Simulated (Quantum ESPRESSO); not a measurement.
# Complex bands of CsSnBr3 (cubic perovskite type) under compression and tension, part 2 of 4

Aim: the equilibrium lattice constant of CsSnBr3 (cubic perovskite type), and how gap and tunnelling decay along [001] change around it.

Quantum ESPRESSO 7.5; plane-wave DFT, PBE, GBRV ultrasoft pseudopotentials.

So far: The starting structure; Ground state, a = 5.617 Å.

## Step 3: Complex band structure, a = 5.617 Å

Level of this step: complex band structure by pwcond; plane-wave DFT, PBE, GBRV ultrasoft pseudopotentials (Quantum ESPRESSO).

ikind = 0 solves one period of the crystal for all kz, real and complex, at each energy and k across. ewind and epsproj trim the two-dimensional plane-wave basis; nz1 sets the subslabs.

Input file a0.cbs.in:

```
&inputcond
  outdir = './out'
  prefixl = 'a0.scf'
  band_file = 'a0.cbs'
  ikind = 0
  ewind = 4.0
  epsproj = 1e-05
  nz1 = 7
  energy0 = 5.98
  denergy = -0.23
/
3
  0.00000000 0.00000000 1.00000000
  0.50000000 0.00000000 1.00000000
  0.50000000 0.50000000 1.00000000
31
```

The run is started by

```
OMP_NUM_THREADS=1 mpirun -n 4 pwcond.x -in a0.cbs.in > a0.cbs.out
```

What it wrote:

```text
[banner, memory and clock lines left out]
Program PWCOND v.7.5 starts

          URL

     ./out/a0.scf.save/

     IMPORTANT: XC functional enforced from input :
     Exchange-correlation= PBE
                           (   1   4   3   4   0   0   0)
     Any further DFT definition will be discarded
     Please, verify this is what you really want

     Reading collected, re-writing distributed wavefunctions

===== INPUT FILE containing the left lead =====

     GEOMETRY:

     lattice parameter (alat)  =      10.6146  a.u.
     the volume                =    1195.9413 (a.u.)^3
     the cross section         =     112.6696 (a.u.)^2
     l of the unit cell        =       1.0000 (alat)
     number of atoms/cell      =            5
     number of atomic types    =            3

     crystal axes: (cart. coord. in units of alat)
               a(1) = (  1.0000  0.0000  0.0000 )
               a(2) = (  0.0000  1.0000  0.0000 )
               a(3) = (  0.0000  0.0000  1.0000 )

   Cartesian axes

     site n.     atom                  positions (alat units)
          1        Cs     tau(  1)=(  0.0000  0.0000  1.0000  )
          2        Br     tau(  2)=(  0.5000  0.5000  1.0000  )
          3        Sn     tau(  3)=(  0.5000  0.5000  0.5000  )
          4        Br     tau(  4)=(  0.5000  0.0000  0.5000  )
          5        Br     tau(  5)=(  0.0000  0.5000  0.5000  )

     nr1s                      =           45
     nr2s                      =           45
     nr3s                      =           45
     nr1sx                     =           45
     nr2sx                     =           45
     nr3sx                     =           45
     nr1                       =           48
     nr2                       =           48
     nr3                       =           48
     nr1x                      =           48
     nr2x                      =           48
     nr3x                      =           48

 _______________________________
  Radii of nonlocal spheres:

     type       ibeta     ang. mom.          radius (alat units)
       Cs         1         0                    0.2182
       Cs         2         0                    0.2182
       Cs         3         1                    0.2182
       Cs         4         1                    0.2182
       Cs         5         2                    0.2182
       Cs         6         2                    0.2182
       Br         1         0                    0.1895
       Br         2         0                    0.1895
       Br         3         1                    0.1895
       Br         4         1                    0.1895
       Br         5         2                    0.1895
       Br         6         2                    0.1895
       Sn         1         0                    0.1971
       Sn         2         0                    0.1971
       Sn         3         1                    0.1971
       Sn         4         1                    0.1971
       Sn         5         2                    0.1971
       Sn         6         2                    0.1971
----- General information -----

----- Complex band structure calculation -----

     nrx                       =           45
     nry                       =           45
     nz1                       =            7

     energy0               =         6.0E+00
     denergy               =        -2.3E-01
     nenergy               =         31
     ecut2d                =         4.0E+01
     ewind                 =         4.0E+00
     epsproj               =         1.0E-05

     number of k_|| points=    3
                       cryst. coord.
        k(    1) = (   0.0000000   0.0000000), wk =   0.3333333
        k(    2) = (   0.5000000   0.0000000), wk =   0.3333333
        k(    3) = (   0.5000000   0.5000000), wk =   0.3333333
----- Information about left lead -----

     nocros                   =           36
     noins                    =           54
     norb                     =          126
     norbf                    =          126
     nrz                      =           45

      iorb      type   ibeta   ang. mom.   m       position (alat)
        1        1       1        0        1   taunew(   1)=(  0.0000  0.0000  0.0000)
        2        1       2        0        1   taunew(   2)=(  0.0000  0.0000  0.0000)
        3        1       3        1        1   taunew(   3)=(  0.0000  0.0000  0.0000)
        4        1       3        1        2   taunew(   4)=(  0.0000  0.0000  0.0000)
        5        1       3        1        3   taunew(   5)=(  0.0000  0.0000  0.0000)
        6        1       4        1        1   taunew(   6)=(  0.0000  0.0000  0.0000)
        7        1       4        1        2   taunew(   7)=(  0.0000  0.0000  0.0000)
        8        1       4        1        3   taunew(   8)=(  0.0000  0.0000  0.0000)
        9        1       5        2        1   taunew(   9)=(  0.0000  0.0000  0.0000)
       10        1       5        2        2   taunew(  10)=(  0.0000  0.0000  0.0000)
       11        1       5        2        3   taunew(  11)=(  0.0000  0.0000  0.0000)
       12        1       5        2        4   taunew(  12)=(  0.0000  0.0000  0.0000)
       13        1       5        2        5   taunew(  13)=(  0.0000  0.0000  0.0000)
       14        1       6        2        1   taunew(  14)=(  0.0000  0.0000  0.0000)
       15        1       6        2        2   taunew(  15)=(  0.0000  0.0000  0.0000)
       16        1       6        2        3   taunew(  16)=(  0.0000  0.0000  0.0000)
       17        1       6        2        4   taunew(  17)=(  0.0000  0.0000  0.0000)
       18        1       6        2        5   taunew(  18)=(  0.0000  0.0000  0.0000)
       19        2       1        0        1   taunew(  19)=(  0.5000  0.5000  0.0000)
       20        2       2        0        1   taunew(  20)=(  0.5000  0.5000  0.0000)
       21        2       3        1        1   taunew(  21)=(  0.5000  0.5000  0.0000)
       22        2       3        1        2   taunew(  22)=(  0.5000  0.5000  0.0000)
       23        2       3        1        3   taunew(  23)=(  0.5000  0.5000  0.0000)
       24        2       4        1        1   taunew(  24)=(  0.5000  0.5000  0.0000)
       25        2       4        1        2   taunew(  25)=(  0.5000  0.5000  0.0000)
       26        2       4        1        3   taunew(  26)=(  0.5000  0.5000  0.0000)
       27        2       5        2        1   taunew(  27)=(  0.5000  0.5000  0.0000)
       28        2       5        2        2   taunew(  28)=(  0.5000  0.5000  0.0000)
       29        2       5        2        3   taunew(  29)=(  0.5000  0.5000  0.0000)
[...]
57        2       3        1        1   taunew(  57)=(  0.5000  0.0000  0.5000)
       58        2       3        1        2   taunew(  58)=(  0.5000  0.0000  0.5000)
       59        2       3        1        3   taunew(  59)=(  0.5000  0.0000  0.5000)
       60        2       4        1        1   taunew(  60)=(  0.5000  0.0000  0.5000)
       61        2       4        1        2   taunew(  61)=(  0.5000  0.0000  0.5000)
       62        2       4        1        3   taunew(  62)=(  0.5000  0.0000  0.5000)
       63        2       5        2        1   taunew(  63)=(  0.5000  0.0000  0.5000)
       64        2       5        2        2   taunew(  64)=(  0.5000  0.0000  0.5000)
       65        2       5        2        3   taunew(  65)=(  0.5000  0.0000  0.5000)
       66        2       5        2        4   taunew(  66)=(  0.5000  0.0000  0.5000)
       67        2       5        2        5   taunew(  67)=(  0.5000  0.0000  0.5000)
       68        2       6        2        1   taunew(  68)=(  0.5000  0.0000  0.5000)
       69        2       6        2        2   taunew(  69)=(  0.5000  0.0000  0.5000)
       70        2       6        2        3   taunew(  70)=(  0.5000  0.0000  0.5000)
       71        2       6        2        4   taunew(  71)=(  0.5000  0.0000  0.5000)
       72        2       6        2        5   taunew(  72)=(  0.5000  0.0000  0.5000)
       73        2       1        0        1   taunew(  73)=(  0.0000  0.5000  0.5000)
       74        2       2        0        1   taunew(  74)=(  0.0000  0.5000  0.5000)
       75        2       3        1        1   taunew(  75)=(  0.0000  0.5000  0.5000)
       76        2       3        1        2   taunew(  76)=(  0.0000  0.5000  0.5000)
       77        2       3        1        3   taunew(  77)=(  0.0000  0.5000  0.5000)
       78        2       4        1        1   taunew(  78)=(  0.0000  0.5000  0.5000)
       79        2       4        1        2   taunew(  79)=(  0.0000  0.5000  0.5000)
       80        2       4        1        3   taunew(  80)=(  0.0000  0.5000  0.5000)
       81        2       5        2        1   taunew(  81)=(  0.0000  0.5000  0.5000)
       82        2       5        2        2   taunew(  82)=(  0.0000  0.5000  0.5000)
       83        2       5        2        3   taunew(  83)=(  0.0000  0.5000  0.5000)
       84        2       5        2        4   taunew(  84)=(  0.0000  0.5000  0.5000)
       85        2       5        2        5   taunew(  85)=(  0.0000  0.5000  0.5000)
       86        2       6        2        1   taunew(  86)=(  0.0000  0.5000  0.5000)
       87        2       6        2        2   taunew(  87)=(  0.0000  0.5000  0.5000)
       88        2       6        2        3   taunew(  88)=(  0.0000  0.5000  0.5000)
       89        2       6        2        4   taunew(  89)=(  0.0000  0.5000  0.5000)
       90        2       6        2        5   taunew(  90)=(  0.0000  0.5000  0.5000)
       91        1       1        0        1   taunew(  91)=(  0.0000  0.0000  1.0000)
       92        1       2        0        1   taunew(  92)=(  0.0000  0.0000  1.0000)
       93        1       3        1        1   taunew(  93)=(  0.0000  0.0000  1.0000)
       94        1       3        1        2   taunew(  94)=(  0.0000  0.0000  1.0000)
       95        1       3        1        3   taunew(  95)=(  0.0000  0.0000  1.0000)
       96        1       4        1        1   taunew(  96)=(  0.0000  0.0000  1.0000)
       97        1       4        1        2   taunew(  97)=(  0.0000  0.0000  1.0000)
       98        1       4        1        3   taunew(  98)=(  0.0000  0.0000  1.0000)
       99        1       5        2        1   taunew(  99)=(  0.0000  0.0000  1.0000)
      100        1       5        2        2   taunew( 100)=(  0.0000  0.0000  1.0000)
      101        1       5        2        3   taunew( 101)=(  0.0000  0.0000  1.0000)
      102        1       5        2        4   taunew( 102)=(  0.0000  0.0000  1.0000)
      103        1       5        2        5   taunew( 103)=(  0.0000  0.0000  1.0000)
      104        1       6        2        1   taunew( 104)=(  0.0000  0.0000  1.0000)
      105        1       6        2        2   taunew( 105)=(  0.0000  0.0000  1.0000)
      106        1       6        2        3   taunew( 106)=(  0.0000  0.0000  1.0000)
      107        1       6        2        4   taunew( 107)=(  0.0000  0.0000  1.0000)
      108        1       6        2        5   taunew( 108)=(  0.0000  0.0000  1.0000)
      109        2       1        0        1   taunew( 109)=(  0.5000  0.5000  1.0000)
      110        2       2        0        1   taunew( 110)=(  0.5000  0.5000  1.0000)
      111        2       3        1        1   taunew( 111)=(  0.5000  0.5000  1.0000)
      112        2       3        1        2   taunew( 112)=(  0.5000  0.5000  1.0000)
      113        2       3        1        3   taunew( 113)=(  0.5000  0.5000  1.0000)
      114        2       4        1        1   taunew( 114)=(  0.5000  0.5000  1.0000)
      115        2       4        1        2   taunew( 115)=(  0.5000  0.5000  1.0000)
      116        2       4        1        3   taunew( 116)=(  0.5000  0.5000  1.0000)
      117        2       5        2        1   taunew( 117)=(  0.5000  0.5000  1.0000)
      118        2       5        2        2   taunew( 118)=(  0.5000  0.5000  1.0000)
      119        2       5        2        3   taunew( 119)=(  0.5000  0.5000  1.0000)
      120        2       5        2        4   taunew( 120)=(  0.5000  0.5000  1.0000)
      121        2       5        2        5   taunew( 121)=(  0.5000  0.5000  1.0000)
      122        2       6        2        1   taunew( 122)=(  0.5000  0.5000  1.0000)
      123        2       6        2        2   taunew( 123)=(  0.5000  0.5000  1.0000)
      124        2       6        2        3   taunew( 124)=(  0.5000  0.5000  1.0000)
      125        2       6        2        4   taunew( 125)=(  0.5000  0.5000  1.0000)
      126        2       6        2        5   taunew( 126)=(  0.5000  0.5000  1.0000)
 ngper, shell number =          357          49
 ngper, n2d =          357         246
---  E-Ef =    5.9800000  k =    0.0000000   0.0000000
---  ie =          1  ik =          1
 Nchannels of the left tip =            4
 Right moving states:
   k1(2pi/a)   k2(2pi/a)   E-Ef (eV)
  -0.0873493  -0.0000000   5.9800000
  -0.4092071  -0.0000000   5.9800000
  -0.4373771  -0.0000000   5.9800000
  -0.4373771  -0.0000000   5.9800000
 Left moving states:
   k1(2pi/a)   k2(2pi/a)   E-Ef (eV)
   0.0873493  -0.0000000   5.9800000
   0.4092071  -0.0000000   5.9800000
   0.4373771  -0.0000000   5.9800000
   0.4373771  -0.0000000   5.9800000

---  E-Ef =    5.7500000  k =    0.0000000   0.0000000
---  ie =          2  ik =          1
 Nchannels of the left tip =            2
 Right moving states:
   k1(2pi/a)   k2(2pi/a)   E-Ef (eV)
  -0.1521422  -0.0000000   5.7500000
  -0.4481782  -0.0000000   5.7500000
 Left moving states:
   k1(2pi/a)   k2(2pi/a)   E-Ef (eV)
   0.1521422  -0.0000000   5.7500000
   0.4481782  -0.0000000   5.7500000
[... further energies and points left out ...]
---  E-Ef =   -0.6900000  k =    0.5000000   0.5000000
---  ie =         30  ik =          3
 Nchannels of the left tip =            1
 Right moving states:
   k1(2pi/a)   k2(2pi/a)   E-Ef (eV)
   0.3346380  -0.0000000  -0.6900000
 Left moving states:
   k1(2pi/a)   k2(2pi/a)   E-Ef (eV)
  -0.3346380  -0.0000000  -0.6900000

---  E-Ef =   -0.9200000  k =    0.5000000   0.5000000
---  ie =         31  ik =          3
 Nchannels of the left tip =            1
 Right moving states:
   k1(2pi/a)   k2(2pi/a)   E-Ef (eV)
   0.2241651  -0.0000000  -0.9200000
 Left moving states:
   k1(2pi/a)   k2(2pi/a)   E-Ef (eV)
  -0.2241651  -0.0000000  -0.9200000

Note: The following floating-point exceptions are signalling: IEEE_UNDERFLOW_FLAG IEEE_DENORMAL
Note: The following floating-point exceptions are signalling: IEEE_UNDERFLOW_FLAG IEEE_DENORMAL
Note: The following floating-point exceptions are signalling: IEEE_UNDERFLOW_FLAG IEEE_DENORMAL
Note: The following floating-point exceptions are signalling: IEEE_UNDERFLOW_FLAG IEEE_DENORMAL
```

It took 5.5 min on 4 MPI ranks of Intel Xeon 6975P-C (Granite Rapids), shared host; peak memory 0.52 GiB; 22 min of CPU time.

The run finished, but its numbers are not taken as the system's. The fault: fixed occupations without a gap.

## Step 4: SCF with pw.x, a = 5.796 Å

Input file a1.scf.in:

```
&control
  prefix = 'a1.scf'
  outdir = './out'
  pseudo_dir = './pseudo'
  calculation = 'scf'
  tprnfor = .true.
/
&system
  ibrav = 0
  nat = 5
  ntyp = 3
  ecutwfc = 40
  ecutrho = 200
  occupations = 'fixed'
  nbnd = 26
/
&electrons
  conv_thr = 1e-09
  mixing_beta = 0.6
  electron_maxstep = 120
/
ATOMIC_SPECIES
  Cs  132.9055  cs_pbe_v1.uspp.F.UPF
  Br  79.9040  br_pbe_v1.4.uspp.F.UPF
  Sn  118.7100  sn_pbe_v1.4.uspp.F.UPF
CELL_PARAMETERS angstrom
  5.79600000000000 0.00000000000000 0.00000000000000
  0.00000000000000 5.79600000000000 0.00000000000000
  0.00000000000000 0.00000000000000 5.79600000000000
ATOMIC_POSITIONS crystal
  Cs  0.000000000000 0.000000000000 0.000000000000
  Br  0.500000000000 0.500000000000 0.000000000000
  Sn  0.500000000000 0.500000000000 0.500000000000
  Br  0.500000000000 0.000000000000 0.500000000000
  Br  0.000000000000 0.500000000000 0.500000000000
K_POINTS automatic
  6 6 6 0 0 0
```

The run is started by

```
OMP_NUM_THREADS=1 mpirun -n 4 pw.x -nk 4 -in a1.scf.in > a1.scf.out
```

What it wrote:

```text
[banner, memory and clock lines left out]
Program PWSCF v.7.5 starts
[...]
Message from routine setup:
[...]
number of electrons       =        44.00
     number of Kohn-Sham states=           26
     kinetic-energy cutoff     =      40.0000  Ry
     charge density cutoff     =     200.0000  Ry
[...]
number of k points=    20
[...]
Dense  grid:    62669 G-vectors     FFT dimensions: (  50,  50,  50)
[...]
Starting wfcs are   34 randomized atomic wfcs
[...]
estimated scf accuracy    <       0.20518802 Ry
[...]
estimated scf accuracy    <       0.02410141 Ry
[...]
estimated scf accuracy    <       0.00127024 Ry
[...]
estimated scf accuracy    <       0.00012637 Ry
[...]
estimated scf accuracy    <       0.00000255 Ry
[...]
estimated scf accuracy    <       0.00000024 Ry
[...]
estimated scf accuracy    <       0.00000001 Ry
[...]
estimated scf accuracy    <          1.1E-09 Ry
[...]
highest occupied, lowest unoccupied level (ev):     4.8837    5.2705
!    total energy              =    -363.29877555 Ry
     estimated scf accuracy    <          3.6E-11 Ry
[...]
one-electron contribution =    -123.50225512 Ry
     hartree contribution      =      81.07982242 Ry
     xc contribution           =    -151.69989859 Ry
     ewald contribution        =    -169.17644425 Ry
     convergence has been achieved in   9 iterations
[...]
Total force =     0.000000     Total SCF correction =     0.000000
[...]
```

Elapsed: 13 s, on 4 MPI ranks; peak memory 0.47 GiB; 52 s of CPU time.

Read from the output:

- free energy: -4942.9317 eV
- valence top, on the run's zero: 4.884 eV
- conduction bottom, on the run's zero: 5.270 eV
- gap by band count: 0.3867 eV

## Step 5: Complex band structure, a = 5.796 Å

a1.cbs.in is the input of step 3 with these lines changed:

```diff
@@ -2,4 +2,4 @@
   outdir = './out'
-  prefixl = 'a0.scf'
-  band_file = 'a0.cbs'
+  prefixl = 'a1.scf'
+  band_file = 'a1.cbs'
   ikind = 0
```

The run is started by

```
OMP_NUM_THREADS=1 mpirun -n 4 pwcond.x -in a1.cbs.in > a1.cbs.out
```

What it wrote:

```text
[banner, memory and clock lines left out]
Program PWCOND v.7.5 starts
[citation notice left out]

[...]
./out/a1.scf.save/

     IMPORTANT: XC functional enforced from input :
     Exchange-correlation= PBE
                           (   1   4   3   4   0   0   0)
     Any further DFT definition will be discarded
     Please, verify this is what you really want

     Reading collected, re-writing distributed wavefunctions

===== INPUT FILE containing the left lead =====

     GEOMETRY:

     lattice parameter (alat)  =      10.9529  a.u.
[...]
---  E-Ef =   -0.6900000  k =    0.5000000   0.5000000
---  ie =         30  ik =          3
 Nchannels of the left tip =            1
 Right moving states:
   k1(2pi/a)   k2(2pi/a)   E-Ef (eV)
   0.3175188  -0.0000000  -0.6900000
 Left moving states:
   k1(2pi/a)   k2(2pi/a)   E-Ef (eV)
  -0.3175188  -0.0000000  -0.6900000

---  E-Ef =   -0.9200000  k =    0.5000000   0.5000000
---  ie =         31  ik =          3
 Nchannels of the left tip =            1
 Right moving states:
   k1(2pi/a)   k2(2pi/a)   E-Ef (eV)
   0.1919131  -0.0000000  -0.9200000
 Left moving states:
   k1(2pi/a)   k2(2pi/a)   E-Ef (eV)
  -0.1919131  -0.0000000  -0.9200000

[...]
```

Elapsed: 6.4 min, on 4 MPI ranks; peak memory 0.52 GiB.

Numbers from this step:

```
peak of the smallest κ at (1/2, 1/2) : 0.029 Å⁻¹
```

K across = (0, 0) in the cell's reciprocal vectors; values within 0.0025 1/Å of each other count once, columns are sorted by size at each energy, a dash where no further value was kept. The Im kz of the slowest decaying states by energy, zero at the highest filled level of the SCF mesh:

```
energy (eV)  decay 1 (Å⁻¹)  decay 2 (Å⁻¹)  decay 3 (Å⁻¹)
      -0.92           0.16          0.445          0.553
      -0.69          0.164          0.439           0.55
      -0.23          0.164          0.421          0.537
       0.00           0.16          0.408          0.528
       0.46          0.143          0.375          0.504
       0.69          0.129          0.354          0.489
       1.15          0.083          0.301          0.454
       1.38          0.029          0.267          0.433
       1.61          0.225          0.409          0.478
       2.07          0.069          0.352          0.405
       2.30          0.316          0.362          0.417
       2.76          0.216          0.245          0.358
       2.99          0.131          0.148           0.32
       3.45          0.011          0.215          0.316
       3.68          0.079          0.117          0.167
       3.91          0.136          0.646          0.697
       4.37          0.079          0.114          0.184
       4.60          0.071          0.105          0.162
       5.06          0.056          0.114          0.176
       5.29          0.096          0.105          0.224
       5.75          0.047           0.05          0.139
       5.98          0.049          0.154          0.225
```

(Part 2 of 4 ends here.)

[Logs are printed without paths, hosts, clocks, repeated set-up lines and the standing remarks that a program may print on its own settings, such as how far it seeks lower states.]

[Hosts, paths, dates, database ids (printed as entryN), source tags and the programs' standing remarks are cut or masked in the printed files.]

[Maps of the electrostatic potential energy from the unnamed code leave out the sawtooth potential of an applied field or a dipole correction, so their vacuum need not be flat; planar profiles and work functions include it.]
